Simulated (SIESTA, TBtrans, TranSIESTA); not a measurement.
# Green-function transport: two Pd(111) faces with their outer planes 4.3 Å apart, part 2 of 4

How does two Pd(111) faces with their outer planes 4.3 Å apart carry current as the voltage rises? The current runs along the third cell vector; the first and last atoms are layers of the leads.

SIESTA 5.4.2, TranSIESTA 5.4.2 and TBtrans 5.4.2; PBE, numerical atomic orbitals (SZP), PseudoDojo norm-conserving files converted to PSML; Green functions with half-infinite leads (the session's first sound run).

So far. Step 2 (One principal layer of the lead): SIESTA lists orbital radii in bohr. The longest on the lead's atoms, 7.50 bohr, is 3.97 Å, so two such orbitals overlap up to 7.94 Å; the nearest atoms of layers two apart are 9.24 Å apart. The projectors of the pseudopotentials let the Hamiltonian reach a little farther than the overlap. Step 3 (The junction at zero bias, case first run): The open region is not held to a fixed charge; it ends 2.2e-4 electron under neutrality, which is small.

In doubt: a PseudoDojo file used here is known to give poor structures and forces, which bears on pressures, cells, forces and phonons.

## 4. T(E) at 0 V, case first run

This step: PBE, numerical atomic orbitals (SZP), PseudoDojo norm-conserving files converted to PSML; open system by non-equilibrium Green functions (TBtrans 5.4.2).

T(E) comes from the Green function of the saved Hamiltonian with both leads attached, energy by energy.

File TBT.fdf:

```
TS.Voltage 0 eV
%block TBT.k
  18 0 0 0.0
  0 18 0 0.0
  0 0 1 0.0
%endblock TBT.k
%block TBT.Contour.line
  from -1.02 eV to 1.02 eV
  delta 0.04 eV
  method mid-rule
%endblock TBT.Contour.line
TBT.T.Bulk true
TBT.DOS.Gf true
TBT.T.Eig 0
TBT.Elecs.Eta 0.0001 eV
%include DEV.fdf
```

On the command line:

```console
OMP_NUM_THREADS=1 mpirun -n 4 tbtrans TBT.fdf > main.tbt0.out
```

Log:

```text
[set-up: chosen lines alone; mixer, timer, moment and ruler lines and repeats of a warning are left out throughout]
                           *  WELCOME TO TBtrans  *
reinit: Reading from file TBT.fdf
reinit: System Label: DEV
tbt: Number of transport k-points = 164
tbt: Electronic temperature (reference)             =  300.0000 K
tbt: No applied bias
tbt:           >> Electrodes <<
tbt: >> Left
tbt:   Chemical shift                               =    0.000000 eV
tbt:   Electronic temperature                       =  300.000000 K
tbt:   Electrode self-energy imaginary Eta          =  0.1000E-03 eV
tbt: >> Right
tbt:   Chemical shift                               =    0.000000 eV
tbt:   Electronic temperature                       =  300.000000 K
tbt:   Electrode self-energy imaginary Eta          =  0.1000E-03 eV
ts:              >> TBtrans contour <<
 Left principal cell is perfect!
 Right principal cell is perfect!
Region (6): [A]-device
  [ 4 -- 9 ]
  [ 1 -- 3 ]
  [ 4 -- 6 ]
  [ 10 -- 12 ]
  [ 7 -- 9 ]
Region (4): [TRI] device region
tbt: [memory] sum of electrode and sparse: 2.813 MB
tbt: Estimated file size of DEV.TBT.nc: 5.082 MB
[...]
Currents (ensure entire Fermi function window):
Left -> Right, V [V] / I [A]:  0.00000     V /  0.00000     A
Left -> Right, V [V] / P [W]:  0.00000     V /  0.00000     W
```

It took 20 s on 4 MPI ranks of Arm Neoverse V1, shared host; peak memory 0.17 GiB.

This step gave:

| Property | Result |
| --- | --- |
| transmission at the Fermi level | 0.1324 |
| open channels of the lead | 1.371 |
| conductance | 0.1339 G₀ |
| conductance per area | 1.54e14 S/m² |

One spin. The transmission by energy, zero at the Fermi level:

| energy (eV) | transmission |
| --- | --- |
| -1.000 | 0.174 |
| -0.920 | 0.147 |
| -0.800 | 0.234 |
| -0.720 | 0.207 |
| -0.640 | 0.225 |
| -0.600 | 0.221 |
| -0.520 | 0.187 |
| -0.440 | 0.194 |
| -0.320 | 0.184 |
| -0.240 | 0.206 |
| -0.160 | 0.185 |
| -0.040 | 0.139 |
| 0.000 | 0.132 |
| 0.040 | 0.124 |
| 0.160 | 0.107 |
| 0.240 | 0.103 |
| 0.320 | 0.104 |
| 0.440 | 0.107 |
| 0.520 | 0.108 |
| 0.600 | 0.110 |
| 0.720 | 0.116 |
| 0.800 | 0.121 |
| 0.920 | 0.128 |
| 1.000 | 0.132 |

At the mean Fermi level; k in fractions of b1, b2. Transmission by k, the first 40 of 164 rows:

| k1 | k2 | weight | t |
| --- | --- | --- | --- |
| -0.4444 | -2.27e-17 | 0.006173 | 0.04411 |
| -0.3889 | -1.99e-17 | 0.006173 | 9.44e-4 |
| -0.3333 | 3.09e-18 | 0.006173 | 0.06225 |
| -0.2778 | -1.42e-17 | 0.006173 | 0.18 |
| -0.2222 | -1.14e-17 | 0.006173 | 0.263 |
| -0.1667 | 1.55e-18 | 0.006173 | 0.3564 |
| -0.1111 | -5.68e-18 | 0.006173 | 0.4663 |
| -0.05556 | -2.84e-18 | 0.006173 | 0.5998 |
| 0 | 0 | 0.003086 | 0.4246 |
| 0.5 | 2.56e-17 | 0.003086 | 0.04287 |
| -0.4444 | 0.05556 | 0.006173 | 0.02595 |
| -0.3889 | 0.05556 | 0.006173 | 0.117 |
| -0.3333 | 0.05556 | 0.006173 | 0.01157 |
| -0.2778 | 0.05556 | 0.006173 | 0.1525 |
| -0.2222 | 0.05556 | 0.006173 | 0.2154 |
| -0.1667 | 0.05556 | 0.006173 | 0.2842 |
| -0.1111 | 0.05556 | 0.006173 | 0.3675 |
| -0.05556 | 0.05556 | 0.006173 | 0.4875 |
| 0 | 0.05556 | 0.006173 | 0.5998 |
| 0.05556 | 0.05556 | 0.006173 | 0.5999 |
| 0.1111 | 0.05556 | 0.006173 | 0.4875 |
| 0.1667 | 0.05556 | 0.006173 | 0.3675 |
| 0.2222 | 0.05556 | 0.006173 | 0.2842 |
| 0.2778 | 0.05556 | 0.006173 | 0.2154 |
| 0.3333 | 0.05556 | 0.006173 | 0.1525 |
| 0.3889 | 0.05556 | 0.006173 | 0.01159 |
| 0.4444 | 0.05556 | 0.006173 | 0.1168 |
| 0.5 | 0.05556 | 0.006173 | 0.02592 |
| -0.4444 | 0.1111 | 0.006173 | 0.01056 |
| -0.3889 | 0.1111 | 0.006173 | 0.04804 |
| -0.3333 | 0.1111 | 0.006173 | 0.1658 |
| -0.2778 | 0.1111 | 0.006173 | 0.02203 |
| -0.2222 | 0.1111 | 0.006173 | 0.1384 |
| -0.1667 | 0.1111 | 0.006173 | 0.2168 |
| -0.1111 | 0.1111 | 0.006173 | 0.2821 |
| -0.05556 | 0.1111 | 0.006173 | 0.3675 |
| 0 | 0.1111 | 0.006173 | 0.4663 |
| 0.05556 | 0.1111 | 0.006173 | 0.4875 |
| 0.1111 | 0.1111 | 0.006173 | 0.4663 |
| 0.1667 | 0.1111 | 0.006173 | 0.3675 |

Mulliken DOS an atom, one spin over height of the atomic layer and energy from the Fermi level.

Ten even steps from '0' (0.07 states/eV) to '9' (1.97 states/eV), each cell a mean:
```
000000
000000
000000
000000
000000
000000
000000
000000
000000
333333
564465
988889
999999
567765
467764
446644
336633
457754
346643
447744
436634
536635
```
Columns: height of the atomic layer (Å) from 7.96 to 21.4 (not evenly spaced); rows upwards: energy from the Fermi level (eV) from -1 to 1.

One spin. The open channels of the lead by energy, zero at the Fermi level:

energy (eV), open channels of the lead and a bar from the least value:
```
   -1.000       1.94 ############################
   -0.920       1.87 ###########################
   -0.800       1.76 ########################
   -0.720       1.89 ###########################
   -0.600       1.89 ###########################
   -0.520       1.79 #########################
   -0.440       1.91 ###########################
   -0.320       1.85 ##########################
   -0.240       1.85 ##########################
   -0.160       2.05 ##############################
   -0.040       1.56 #####################
    0.000       1.37 #################
    0.040       1.09 ############
    0.160       0.89 ########
    0.240       0.48 #
    0.320       0.45 
    0.440       0.48 #
    0.520       0.52 #
    0.600       0.52 #
    0.720       0.52 #
    0.800       0.52 #
    0.920       0.52 #
    1.000       0.52 #
```

One spin; device region. Density of states, device against energy, zero at the Fermi level; read off at these points:

| energy (eV) | density of states, device (states/eV) |
| --- | --- |
| -1.000 | 6.13 |
| -0.960 | 6.56 |
| -0.920 | 5.62 |
| -0.880 | 5.82 |
| -0.800 | 7.26 |
| -0.720 | 6.10 |
| -0.640 | 6.94 |
| -0.600 | 7.01 |
| -0.520 | 5.83 |
| -0.440 | 6.27 |
| -0.360 | 7.06 |
| -0.320 | 7.24 |
| -0.240 | 7.48 |
| -0.160 | 11.4 |
| -0.120 | 11.4 |
| -0.080 | 12.1 |
| -0.040 | 10.1 |
| 0.000 | 8.90 |
| 0.040 | 6.61 |
| 0.120 | 4.70 |
| 0.160 | 4.40 |
| 0.240 | 0.534 |
| 0.320 | 0.490 |
| 0.360 | 0.489 |
| 0.440 | 0.619 |
| 0.520 | 0.773 |
| 0.600 | 1.38 |
| 0.640 | 1.09 |
| 0.720 | 0.773 |
| 0.800 | 0.617 |
| 0.880 | 0.546 |
| 0.920 | 0.526 |
| 1.000 | 0.499 |

The conductance is 0.134 G0. By hand: With G0 = 2e²/h = 77.48 µS, G = 0.134 × 77.48 µS = 10.4 µS, a resistance of 96.4 kΩ a cell. Per area that is a resistance of 0.00648 Ω µm², or 5.84 fΩ m² once the contact resistance of the lead's 1.354 channels (thermal mean) is taken off.

## 5. The open system under bias, bias 0.1 V

This step: PBE, numerical atomic orbitals (SZP), PseudoDojo norm-conserving files converted to PSML; open system by non-equilibrium Green functions (TranSIESTA 5.4.2).

The lower lead's level is set to +0.05 eV and the upper one's to -0.05 eV. The run starts from the density of the voltage before, since a large jump in bias often fails to converge.

File DEV.fdf:

```
SystemLabel DEV
NumberOfAtoms 12
NumberOfSpecies 1
%block ChemicalSpeciesLabel
  1 46 Pd
%endblock ChemicalSpeciesLabel
LatticeConstant 1.0 Ang
%block LatticeVectors
  2.786001 0.000000 0.000000
  1.393000 2.412747 0.000000
  0.000000 0.000000 29.322361
%endblock LatticeVectors
AtomicCoordinatesFormat Ang
%block AtomicCoordinatesAndAtomicSpecies
  0.000000 0.000000 1.137380 1
  1.393000 0.804249 3.412140 1
  2.786001 1.608498 5.686900 1
  0.000000 0.000000 7.961660 1
  1.393000 0.804249 10.236420 1
  2.786001 1.608498 12.511180 1
  0.000000 0.000000 16.811180 1
  1.393000 0.804249 19.085940 1
  2.786001 1.608498 21.360700 1
  0.000000 0.000000 23.635461 1
  1.393000 0.804249 25.910221 1
  2.786001 1.608498 28.184981 1
%endblock AtomicCoordinatesAndAtomicSpecies
XC.Functional GGA
XC.Authors PBE
PAO.BasisSize SZP
PAO.EnergyShift 0.01 Ry
PAO.SplitNorm 0.15
Mesh.Cutoff 300 Ry
ElectronicTemperature 300 K
Spin non-polarized
MaxSCFIterations 120
SCF.MustConverge true
SCF.DM.Tolerance 0.002
SCF.H.Tolerance 0.03 eV
TS.SCF.DM.Tolerance 0.0001
TS.SCF.H.Tolerance 3.675e-04 Ry
SCF.Mixer.Method Pulay
SCF.Mixer.Weight 0.05
SCF.Mixer.History 4
WriteMullikenPop 1
%block kgrid.MonkhorstPack
  10 0 0 0.0
  0 10 0 0.0
  0 0 2 0.0
%endblock kgrid.MonkhorstPack
%block TS.Elecs
  Left
  Right
%endblock TS.Elecs
%block TS.Elec.Left
  HS ELEC.TSHS
  DM-init bulk
  chemical-potential Left
  semi-inf-direction -A3
  electrode-position 1
  bulk true
  Eta 0.0001 eV
  Out-of-core true
  tbt.Out-of-core false
%endblock TS.Elec.Left
%block TS.Elec.Right
  HS ELEC.TSHS
  DM-init bulk
  chemical-potential Right
  semi-inf-direction +A3
  electrode-position end -1
  bulk true
  Eta 0.0001 eV
  Out-of-core true
  tbt.Out-of-core false
%endblock TS.Elec.Right
%block TS.ChemPots
  Left
  Right
%endblock TS.ChemPots
%block TS.ChemPot.Left
  mu V/2
  contour.eq
    begin
      C-Left
      T-Left
    end
%endblock TS.ChemPot.Left
%block TS.Contour.C-Left
  part circle
  from -110.0 eV + V/2 to -10 kT + V/2
  points 40
  method g-legendre
%endblock TS.Contour.C-Left
%block TS.Contour.T-Left
  part tail
  from prev to inf
  points 10
  method g-fermi
%endblock TS.Contour.T-Left
%block TS.ChemPot.Right
  mu -V/2
  contour.eq
    begin
      C-Right
      T-Right
    end
%endblock TS.ChemPot.Right
%block TS.Contour.C-Right
  part circle
  from -110.0 eV - V/2 to -10 kT - V/2
  points 40
  method g-legendre
%endblock TS.Contour.C-Right
%block TS.Contour.T-Right
  part tail
  from prev to inf
  points 10
  method g-fermi
%endblock TS.Contour.T-Right
TS.Elecs.Neglect.Principal true
TS.Contours.Eq.Pole 2.5 eV
%block TS.Contours.nEq
  neq
%endblock TS.Contours.nEq
%block TS.Contour.nEq.neq
  part line
  from -|V|/2 - 5 kT to |V|/2 + 5 kT
  delta 0.02 eV
  method mid-rule
%endblock TS.Contour.nEq.neq
Diag.ParallelOverK true
SaveElectrostaticPotential true
DM.UseSaveDM true
SolutionMethod transiesta
TS.Voltage 0.1 eV
TS.SCF.dQ.Converge false
TS.Contours.nEq.Eta 0.005 eV
```

On the command line:

```console
OMP_NUM_THREADS=1 mpirun -n 4 siesta DEV.fdf > main.scf0.1.out
```

Log:

```text
[set-up: chosen lines alone; mixer, timer, moment and ruler lines and repeats of a warning are left out throughout]
                           *  WELCOME TO SIESTA  *
reinit: Reading from file DEV.fdf
reinit: System Label: DEV
Semicore shell(s) with  8 electrons included in the valence for Pd
# WARNING: This information might be incomplete!
siesta: System type = bulk
initatomlists: Number of atoms, orbitals, and projectors:     12   156   216
redata: Spin configuration                          = none
redata: Mesh Cutoff                                 =   300.0000 Ry
redata: Max. number of SCF Iter                     =      120
Total number of electrons:   216.000000
siesta: k-grid: Number of k-points = 116
Electrode: Left has very few k-points in the semi-infinite direction, at least 20 is recommended.
ts: Voltage                                         =    0.1000 Volts
ts: Electronic temperature                          =  300.000000 K
ts: Solution method                                 =    BTD
ts:           >> Electrodes <<
ts: >> Left
ts:   Semi-infinite direction for electrode         = negative wrt. E3
ts:   Chemical shift                                =    0.050000 eV
ts:   Electronic temperature                        =  300.000000 K
ts:   Bulk H, S in electrode region                 =    T
ts: >> Right
ts:   Semi-infinite direction for electrode         = positive wrt. E3
ts:   Chemical shift                                =   -0.050000 eV
ts:   Electronic temperature                        =  300.000000 K
ts:   Bulk H, S in electrode region                 =    T
ts:            >> Residual contour <<
ts:    Number of poles                              =   16
ts:    Number of poles                              =   16
ts:          >> Equilibrium contour <<
ts:         >> non-Equilibrium contour <<
 Left principal cell is perfect!
 Right principal cell is perfect!
Attempting to read DM, EDM from TSDE file... Succeeded...
                     *  WELCOME TO TRANSIESTA  *
InitMesh: MESH = 30 x 30 x 320 = 288000
InitMesh: Mesh cutoff (required, used) =   300.000   329.158 Ry
[...]
transiesta: Charge distribution, target =    216.00000
Total charge                  [Q]  :    215.99978
Device                        [D]  :    107.73508
Left                          [E1] :    53.73661
Left                 / device [C1] :     0.26405
Right                         [E2] :    53.73661
Right                / device [C2] :     0.26404
Other                         [O]  :      0.26339
Excess charge                [dQ]  : -2.17233E-04
ts-q:         D        E1        C1        E2        C2         dQ
ts-q:   107.648    53.737     0.281    53.737     0.243 -0.914E-01
[...]
iscf     Eharris(eV)        E_KS(eV)     FreeEng(eV)     dDmax    Ef(eV) dHmax(eV)
ts-scf:    1   -51769.109417   -51778.944274   -51778.944274  0.037468 -6.401259 21.107922
ts-q:   158.765    53.737  -107.779    53.737     0.459 -0.568E+02
ts-scf:    2   247624.410562    42512.104239    42512.104239 26.205345 -6.401259**********
ts-q:   109.329    53.737     0.455    53.737     0.380  0.190E+01
ts-scf:    3   -52389.809720   -51777.212514   -51777.212514 26.109277 -6.401259 73.729266
ts-q:   106.853    53.737     0.421    53.737     0.251 -0.739E+00
ts-scf:    4   -51599.074311   -51740.450893   -51740.450893  0.145366 -6.401259 91.650212
ts-q:   108.237    53.737     0.363    53.737     0.242  0.579E+00
ts-scf:    5   -51776.134121   -51785.875027   -51785.875027  0.168566 -6.401259 29.446230
ts-q:   105.896    53.737     0.123    53.737     0.376 -0.187E+01
ts-scf:    6   -51222.801554   -51648.437582   -51648.437582  0.405258 -6.401259163.009804
ts-q:   107.585    53.737     0.188    53.737     0.302 -0.189E+00
ts-scf:    7   -51821.892995   -51778.198426   -51778.198426  0.331400 -6.401259 20.206512
ts-q:   107.865    53.737     0.282    53.737     0.265  0.148E+00
ts-scf:    8   -51787.169512   -51785.168397   -51785.168397  0.054597 -6.401259  5.117094
ts-q:   107.546    53.737     0.237    53.737     0.237 -0.244E+00
ts-scf:    9   -51775.390860   -51781.311972   -51781.311972  0.020253 -6.401259  7.021529
ts-q:   107.734    53.737     0.258    53.737     0.278  0.632E-02
ts-scf:   10   -51786.847814   -51784.149761   -51784.149761  0.017389 -6.401259  2.561657
ts-q:   107.729    53.737     0.267    53.737     0.261 -0.588E-02
ts-scf:   11   -51783.730997   -51783.979308   -51783.979308  0.011984 -6.401259  0.952233
ts-q:   107.743    53.737     0.259    53.737     0.273  0.110E-01
[... further lines left out ...]
ts-q:   107.735    53.737     0.264    53.737     0.264 -0.465E-03
ts-scf:   47   -51784.034800   -51784.030912   -51784.030912  0.000157 -6.401259  0.018284
ts-q:   107.735    53.737     0.264    53.737     0.264 -0.533E-03
ts-scf:   48   -51784.023979   -51784.027472   -51784.027472  0.000215 -6.401259  0.029868
ts-q:   107.736    53.737     0.264    53.737     0.264 -0.694E-04
ts-scf:   49   -51784.034126   -51784.030715   -51784.030715  0.000280 -6.401259  0.059623
ts-q:   107.735    53.737     0.264    53.737     0.264  0.249E-04
ts-scf:   50   -51784.042071   -51784.036377   -51784.036377  0.000182 -6.401259  0.015905
ts-q:   107.735    53.737     0.264    53.737     0.264 -0.451E-03
ts-scf:   51   -51784.031210   -51784.033917   -51784.033917  0.000068 -6.401259  0.032770
ts-q:   107.735    53.737     0.264    53.737     0.264 -0.824E-03
ts-scf:   52   -51784.021158   -51784.027625   -51784.027625  0.000181 -6.401259  0.014453
ts-q:   107.735    53.737     0.264    53.737     0.264 -0.206E-03
ts-scf:   53   -51784.040265   -51784.033808   -51784.033808  0.000106 -6.401259  0.030585
ts-q:   107.737    53.737     0.264    53.737     0.264  0.135E-02
ts-scf:   54   -51784.056268   -51784.044753   -51784.044753  0.000169 -6.401259  0.101525
ts-q:   107.735    53.737     0.264    53.737     0.264 -0.175E-03
ts-scf:   55   -51784.028150   -51784.036812   -51784.036812  0.000154 -6.401259  0.010421
ts-q:   107.735    53.737     0.264    53.737     0.264 -0.810E-03
ts-scf:   56   -51784.025746   -51784.031435   -51784.031435  0.000157 -6.401259  0.030791
ts-q:   107.735    53.737     0.264    53.737     0.264 -0.267E-03
ts-scf:   57   -51784.039897   -51784.035548   -51784.035548  0.000153 -6.401259  0.012713
ts-q:   107.735    53.737     0.264    53.737     0.264 -0.237E-03
ts-scf:   58   -51784.037956   -51784.036745   -51784.036745  0.000025 -6.401259  0.004753
SCF Convergence by DM+H criterion
max |DM_out - DM_in|         :     0.0000253338
max |H_out - H_in|      (eV) :     0.0047525933
     Q(TS) - Q(dev)          :    -0.0002368901
SCF cycle converged after 58 iterations
[...]
siesta: E_KS(eV) =           -44225.0556
[...]
Max    0.188717    constrained
[...]
Max    0.188717    constrained
[...]
transiesta: Charge distribution, target =    216.00000
Total charge                  [Q]  :    215.99976
Device                        [D]  :    107.73518
Left                          [E1] :    53.73661
Left                 / device [C1] :     0.26404
Right                         [E2] :    53.73661
Right                / device [C2] :     0.26394
Other                         [O]  :      0.26339
Excess charge                [dQ]  : -2.36890E-04
[...]
siesta: Final energy (eV):
siesta:  Band Struct. =   -7267.539155
siesta:       Kinetic =   14715.650318
siesta:       Hartree =   16090.326949
siesta:         Edftu =       0.000000
siesta:       Eso     =       0.000000
siesta:    Ext. field =       0.000000
siesta:         Exch. =   -6493.171469
siesta:         Corr. =    -390.604285
siesta:     Bulk bias =       0.000000
siesta:   Exch.-corr. =   -6883.775754
siesta:  Ion-electron =  -48479.880006
siesta:       Ion-ion =  -19667.377120
siesta:       Ekinion =       0.000000
siesta: D3 dispersion =       0.000000
siesta:         Total =  -44225.055612
ts:         E-dN  =       0.019202
ts:     Band Stru =   -3624.860392
ts:       Kinetic =    7361.887040
ts:      Ion-elec =  -48685.097860
ts:         Total =  -51784.036745
siesta:         Fermi =      -6.401259
siesta: Atomic forces (eV/Ang):
siesta:      1   -0.000000   -0.000002    0.007097
siesta:      2   -0.000120   -0.000569   -0.006629
siesta:      3   -0.000117   -0.000004    0.085633
siesta:      4   -0.000056    0.000163    0.007840
siesta:      5    0.000060   -0.000129   -0.050262
siesta:      6   -0.000164   -0.000654   -0.188717
siesta:      7    0.000106    0.000720    0.188201
siesta:      8    0.000168    0.000042    0.051717
siesta:      9   -0.000227   -0.000473   -0.026197
siesta:     10    0.000224    0.000327   -0.085809
siesta:     11    0.000127    0.000578    0.007677
siesta:     12   -0.000000    0.000002   -0.002081
siesta: ----------------------------------------
siesta:    Tot    0.000001   -0.000000   -0.011530
[...]
WARNING: BASIS_ENTHALPY and BASIS_HARRIS_ENTHALPY files are deprecated. They will be removed in future releases.
[...]
Mulliken Atomic Populations:
Atom #   charge [q] valence [e]  Species
     1    -0.000000   18.000000  Pd
     2    -0.000027   18.000027  Pd
     3    -0.000298   18.000298  Pd
     4    -0.000597   18.000597  Pd
     5    -0.002724   18.002724  Pd
     6     0.002159   17.997841  Pd
     7     0.004909   17.995091  Pd
     8    -0.002111   18.002111  Pd
     9    -0.000800   18.000800  Pd
    10    -0.000228   18.000228  Pd
    11    -0.000047   18.000047  Pd
    12     0.000000   18.000000  Pd
--------------------
 Total     0.000237
[...]
Job completed
Job completed
```

Wall time 3.5 min (4 MPI ranks); peak memory 0.8 GiB.

This step gave:

```
excess charge of the open region : -2.37e-4 e
```

Electrostatic, planar mean. Table of potential energy less that at 0 V, bias 0.1 V by z:

| z (Å) | potential energy less that at 0 V, bias 0.1 V (eV) |
| --- | --- |
| 0 | 0.0500 |
| 1 | 0.0493 |
| 2 | 0.0487 |
| 3 | 0.0481 |
| 4 | 0.0474 |
| 5 | 0.0468 |
| 6 | 0.0469 |
| 7 | 0.0483 |
| 8 | 0.0482 |
| 9 | 0.0457 |
| 10 | 0.0488 |
| 11 | 0.0469 |
| 12 | 0.0483 |
| 13 | 0.0493 |
| 14 | 0.0297 |
| 15 | -0.0124 |
| 16 | -0.0426 |
| 17 | -0.0462 |
| 18 | -0.0425 |
| 19 | -0.0459 |
| 20 | -0.0437 |
| 21 | -0.0448 |
| 22 | -0.0458 |
| 23 | -0.0469 |
| 24 | -0.0474 |
| 25 | -0.0478 |
| 26 | -0.0484 |
| 27 | -0.0489 |
| 28 | -0.0495 |
| 29 | -0.0501 |

The open region is not held to a fixed charge; it ends 2.4e-4 electron under neutrality, which is small. Between means over 1.5 Å inside either lead (below z = 12.5 and above 16.8 Å) the potential energy changes by 91.6 % of the bias.

[end of part 2 of 4]

[Logs are printed without paths, hosts, clocks, repeated set-up lines and the standing remarks that a program may print on its own settings, such as how far it seeks lower states.]

[Hosts, paths, dates, database ids (printed as entryN), source tags and the programs' standing remarks are cut or masked in the printed files.]

[The hand estimate by Mott's formula is printed only where it lies within 25 % of the full integral.]
